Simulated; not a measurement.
**Lattice dynamics of LaBi (model cell, started as wurtzite)**

Wanted: phonon frequencies of LaBi (model cell, started as wurtzite) and what follows from them.

Calculated with an electronic-structure code; DFT r2SCAN, scalar-relativistic, plane waves, PAW.

Most raw output is cut from this account.

The structure was built from a prototype and need not be the compound's stable phase.

## (1) Starting point

Symmetry: P6_3mc, No. 186, hexagonal system. The conventional cell has a = 5.112 Å, b = 5.112 Å, c = 8.347 Å, α = 90.00°, β = 90.00°, γ = 120.00°. La has 4 Bi at 3.13 Å nearest. Bi has 4 La at 3.13 Å nearest. Farther neighbours are not listed.

## (2) Bringing the structure to rest, k-mesh 6×6×4, smearing width 0.02 eV

The cell and atoms are relaxed, since residual forces and stress would shift the frequencies.

File input.yaml:

```yaml
crystal:
  lattice:
    - [5.1116, 0.0, 0.0]
    - [-2.5558, 4.42677, 0.0]
    - [0.0, 0.0, 8.34723]
  atoms:
    - { symbol: La, position: [0.333333, 0.666667, 0.0] }
    - { symbol: La, position: [0.666667, 0.333333, 0.5] }
    - { symbol: Bi, position: [0.333333, 0.666667, 0.375] }
    - { symbol: Bi, position: [0.666667, 0.333333, 0.875] }
kpoints:
  mp_grid: { grid: [6, 6, 4] }
hamiltonian:
  xc: r2scan
scf:
  occupations: { method: gaussian, width: 0.02 }
output:
  forces: true
  stress: true
  eigenvalues: true
relax:
  adjacent_minimum: "off"
  f_tol: 0.005
  max_steps: 80
  cell: { stress_tol: 0.05 }
```

Launch:

```
> dft run input.yaml --threads 4 --pin off --max-ram 7168MiB --backend cpu --events-out ev --progress --plain --runs-dir out
```

The job ended after 82 s (4 threads of Arm Neoverse V2, shared host; peak memory 0.89 GiB; 5.2 min of CPU time).

Relaxation path:

| step | energy less that of the first step (eV) | largest force component (eV/Å) | pressure (GPa) | volume (Å³) |
| --- | --- | --- | --- | --- |
| 1 | 0.0000 | 0.1176 | 2.10 | 188.88 |
| 2 | -0.1003 | 0.0561 | -1.08 | 206.65 |
| 3 | -0.2119 | 0.0986 | -0.84 | 202.22 |
| 4 | -0.3852 | 0.2761 | -0.19 | 193.91 |
| 5 | -0.7034 | 0.3049 | -1.14 | 192.20 |
| 6 | -1.0234 | 0.2396 | -1.60 | 190.16 |
| 7 | -0.9527 | 0.7349 | 1.31 | 179.17 |
| 8 | -1.1180 | 0.0273 | 0.07 | 181.29 |
| 9 | -1.1183 | 0.0011 | 0.00 | 181.64 |
| 10* | -1.1210 | 0.0011 | 0.00 | 181.64 |

Relaxation steps marked * repeat the geometry before them on a plane-wave basis chosen anew for their cell, so energy and pressure can jump there. Relaxation step 7 was tried and not accepted.

The run keeps the 12 symmetry operations that it works with, so distortions that break them were not tested.

| cell as run | before | after | change |
| --- | --- | --- | --- |
| a (Å) | 5.112 | 5.640 | +10.3 % |
| b (Å) | 5.112 | 5.640 | +10.3 % |
| c (Å) | 8.347 | 6.594 | -21.0 % |
| volume (Å³/atom) | 47.22 | 45.41 | -3.8 % |

The atoms that moved most (Å, as changes of fractional coordinates times the final cell):

| atom | dx | dy | dz | length |
| --- | --- | --- | --- | --- |
| Bi4 | 0.000 | 0.000 | 0.412 | 0.412 |
| La1 | 0.000 | 0.000 | -0.412 | 0.412 |
| La2 | 0.000 | 0.000 | -0.412 | 0.412 |
| Bi3 | 0.000 | 0.000 | 0.412 | 0.412 |

The relaxed structure:

```cif
data_structure
_symmetry_space_group_name_H-M 'P 1'
_symmetry_Int_Tables_number 1
_cell_length_a 5.6396
_cell_length_b 5.6396
_cell_length_c 6.5945
_cell_angle_alpha 90.000
_cell_angle_beta 90.000
_cell_angle_gamma 120.000
_cell_volume 181.64
loop_
_atom_site_label
_atom_site_type_symbol
_atom_site_fract_x
_atom_site_fract_y
_atom_site_fract_z
_atom_site_occupancy
La1 La 0.33333 0.66667 0.93753 1
La2 La 0.66667 0.33333 0.43753 1
Bi3 Bi 0.33333 0.66667 0.43747 1
Bi4 Bi 0.66667 0.33333 0.93747 1
```

This step gave:

| Item | Value |
| --- | --- |
| pressure | -0.001618 GPa |
| volume per atom | 45.41 Å³ |
| gap on the k-mesh | 0.1427 eV |
| direct gap on mesh | 0.5447 eV |

In this step the volume went from 47.22 to 45.41 Å³/atom.

## (3) Relaxation, k-mesh 6×6×6, smearing width 0.01 eV

The relaxation is repeated from its end, on the mesh and smearing that suit the cell and gap now reached.

input.yaml, the sections that differ from step 2:

```yaml
crystal:
  lattice:
    - [5.6395854204, 0.0, 0.0]
    - [-2.8197927102, 4.8840242409, 0.0]
    - [0.0, 0.0, 6.5944950558]
  atoms:
    - { symbol: La, position: [0.3333333333, 0.6666666667, -0.0624713556] }
    - { symbol: La, position: [0.6666666667, 0.3333333333, 0.4375286444] }
    - { symbol: Bi, position: [0.3333333333, 0.6666666667, 0.4374713556] }
    - { symbol: Bi, position: [0.6666666667, 0.3333333333, 0.9374713556] }
kpoints:
  mp_grid: { grid: [6, 6, 6] }
scf:
  occupations: { method: gaussian, width: 0.01 }
# hamiltonian, output, relax: as in step 2
```

Wall time 18 s (4 threads); peak memory 0.9 GiB.

Little changed from the start: no atom moved by 0.005 Å and no cell edge by 0.1 %.

Numbers from this step:

- pressure: -0.007332 GPa
- gap on the k-mesh: 0.1429 eV
- direct gap on mesh: 0.5458 eV

In this step the volume went from 45.41 to 45.41 Å³/atom.

## (4) Tight relaxation

Phonons need a cell at rest on their own settings, so the relaxation is repeated with tight tolerances on forces and stress on the k mesh and occupations of the first response run.

Changes to input.yaml since step 3:

```diff
@@ -22,4 +22,4 @@
   adjacent_minimum: "off"
-  f_tol: 0.005
-  max_steps: 80
-  cell: { stress_tol: 0.05 }
+  f_tol: 0.001
+  max_steps: 60
+  cell: { stress_tol: 0.01 }
```

Run time: 28 s. Hardware: 4 threads; peak memory 0.9 GiB; 1.8 min of CPU time.

Little changed from the start: no atom moved by 0.005 Å and no cell edge by 0.1 %.

Numbers from this step:

| Property | Result |
| --- | --- |
| pressure | 0.004416 GPa |
| gap on the k-mesh | 0.1422 eV |
| volume per atom | 45.40 Å³ |
| direct gap on mesh | 0.5453 eV |

The largest force component left is 0.086 meV/Å and the pressure is 0.004 GPa, within the tolerances set. The cell now holds 45.40 Å³/atom. Within 0.01 Å the structure now has space group P6_3/mmc, not the P6_3mc of the start.

## (5) Zone-centre response

The zone centre comes first: it holds the modes that light can see, as far as symmetry allows. No field response is asked.

File input.yaml:

```yaml
crystal:
  lattice:
    - [5.6390933667, 0.0, 0.0]
    - [-2.8195466834, 4.8835981099, 0.0]
    - [0.0, 0.0, 6.5936939035]
  atoms:
    - { symbol: La, position: [0.3333333333, 0.6666666667, -0.0624978928] }
    - { symbol: La, position: [0.6666666667, 0.3333333333, 0.4375021072] }
    - { symbol: Bi, position: [0.3333333333, 0.6666666667, 0.4374978928] }
    - { symbol: Bi, position: [0.6666666667, 0.3333333333, 0.9374978928] }
kpoints:
  mp_grid: { grid: [6, 6, 6] }
hamiltonian:
  xc: r2scan
scf:
  occupations: { method: gaussian, width: 0.01 }
output:
  eigenvalues: true
phonons:
  method: dfpt
```

Run time: 4.3 min. Hardware: 4 threads; peak memory 5.3 GiB; 17 min of CPU time.

This step gave:

| Property | Result |
| --- | --- |
| sum-rule residual before enforcement | 1.92e-4 eV/Å² |
| point group | 6/mmm |
| highest optical mode at the zone centre (no LO-TO term) | 119.5 cm⁻¹ |
| lowest optical zone-centre mode | 49.16 cm⁻¹ |

Without the LO-TO term. Patterns of degenerate modes are one choice out of their space. The modes at Γ (shares of kinetic energy by element, %):

| mode | frequency (cm⁻¹) | symmetry | La % | Bi % |
| --- | --- | --- | --- | --- |
| 1 | 0.0 | acoustic | 40 | 60 |
| 2 | 0.0 | acoustic | 40 | 60 |
| 3 | 0.0 | acoustic | 40 | 60 |
| 4 | 49.2 | E2g | 29 | 71 |
| 5 | 49.2 | E2g | 29 | 71 |
| 6 | 61.8 | B1g | 25 | 75 |
| 7 | 100.5 | A2u | 60 | 40 |
| 8 | 111.7 | E1u | 60 | 40 |
| 9 | 111.7 | E1u | 60 | 40 |
| 10 | 114.1 | E2g | 71 | 29 |
| 11 | 114.1 | E2g | 71 | 29 |
| 12 | 119.5 | B1g | 75 | 25 |

Displacements in mode 5 (49.2 cm⁻¹), the largest set to 1:
```
La1  0.00  0.78  0.00
La2  0.00 -0.78  0.00
Bi3  0.00 -1.00  0.00
Bi4  0.00  1.00  0.00
```

Displacements in mode 12 (119.5 cm⁻¹), the largest set to 1:
```
La1  0.00  0.00  1.00
La2  0.00  0.00 -1.00
Bi3  0.00  0.00 -0.47
Bi4  0.00  0.00  0.47
```

Before it was imposed, the acoustic sum rule was missed by 1.9e-4 eV/Å². Small misses are needed for a sound result but don't prove that mesh and cutoff are converged. The lowest optical mode is real, 49.2 cm⁻¹.

## (6) The dispersion

The mesh has a single point along some directions, so zone-edge points there are not solved. Linear response on a 2×2×1 q mesh gives force constants as far as a supercell of that size would.

Changes to input.yaml since step 5:

```diff
@@ -20 +20,9 @@
   method: dfpt
+  qmesh: [2, 2, 1]
+  temperatures: { t_max: 1000, t_step: 50 }
+  qpath:
+    path:
+      - [[0.0, 0.0, 0.0], [0.5, 0.0, 0.0], [0.33333333, 0.33333333, 0.0], [0.0, 0.0, 0.0], [0.0, 0.0, 0.5], [0.5, 0.0, 0.5], [0.33333333, 0.33333333, 0.5], [0.0, 0.0, 0.5]]
+      - [[0.5, 0.0, 0.5], [0.5, 0.0, 0.0]]
+      - [[0.33333333, 0.33333333, 0.5], [0.33333333, 0.33333333, 0.0]]
+    npoints: 10
```

Elapsed: 9.9 min, on 4 threads; peak memory 5.6 GiB; 39 min of CPU time.

Numbers from this step:

* lowest mode on the q mesh (acoustic modes at Γ apart): 7.08 cm⁻¹
* highest frequency at a solved wavevector (no LO-TO term at Γ): 120.5 cm⁻¹

Frequencies (cm⁻¹) solved at each irreducible wavevector; negative means imaginary. Frequencies by wavevector, by row:

| q in reciprocal lattice units | star | mode 1 | mode 2 | mode 3 | mode 4 | mode 10 | mode 11 | mode 12 |
| --- | --- | --- | --- | --- | --- | --- | --- | --- |
| 0 0 0 | 1 | 0 | 0 | 0 | 49.2 | 114.1 | 114.1 | 119.5 |
| 0 -0.5 0 | 3 | 7.1 | 38.9 | 51.9 | 52.2 | 115.8 | 116.8 | 120.5 |

Symmetry leaves 2 wavevectors to solve. The lowest mode among them, the acoustic zeros apart, lies at q = (0, -0.5, 0) and is real, 7.1 cm⁻¹.

## (7) Summary of results

- space group after relaxation (within 0.01 Å): P6_3/mmc
- volume per atom: 45.4 Å³
- gap on the k-mesh: 0.142 eV
- highest optical mode at the zone centre (no LO-TO term): 119 cm⁻¹
- lowest optical zone-centre mode: 49.2 cm⁻¹
- lowest mode on the q mesh (acoustic modes at Γ apart): 7.1 cm⁻¹
- imaginary modes on the 2×2×1 q mesh: none

What this shows: The structure is a minimum as far as tested: no mode is imaginary at the 2 irreducible wavevectors of the 2×2×1 mesh, and the softest away from the acoustic zeros lies at 7 cm⁻¹. Without the field, the optical modes at Γ span 49 to 119 cm⁻¹. The highest mode in this list at Γ, 119.5 cm⁻¹, is mostly motion of La (75 % of the kinetic energy). The q mesh is too sparse to interpolate, so only the solved wavevectors are given. The relaxed cell left the space group of the starting entry, even within 0.1 Å, so it may not be the phase that the entry, or a measurement on it, describes. Where the field response was not run the interpolation lacks the dipole term, so the LO-TO splitting is missing from branches, density of states and sums. Spin-orbit coupling is left out, which can matter for the heavy elements here. A phonon run warned that its eigensolver left some bands unconverged in a pass. The starting cell was built on a prototype and not taken from a measurement, so the phase need not exist. These are harmonic frequencies at zero temperature: anharmonic shifts, linewidths and thermal expansion are left out.

[Logs are printed without paths, hosts, clocks, repeated set-up lines and the standing remarks that a program may print on its own settings, such as how far it seeks lower states.]

[Hosts, paths, dates, database ids (printed as entryN), source tags and the programs' standing remarks are cut or masked in the printed files.]
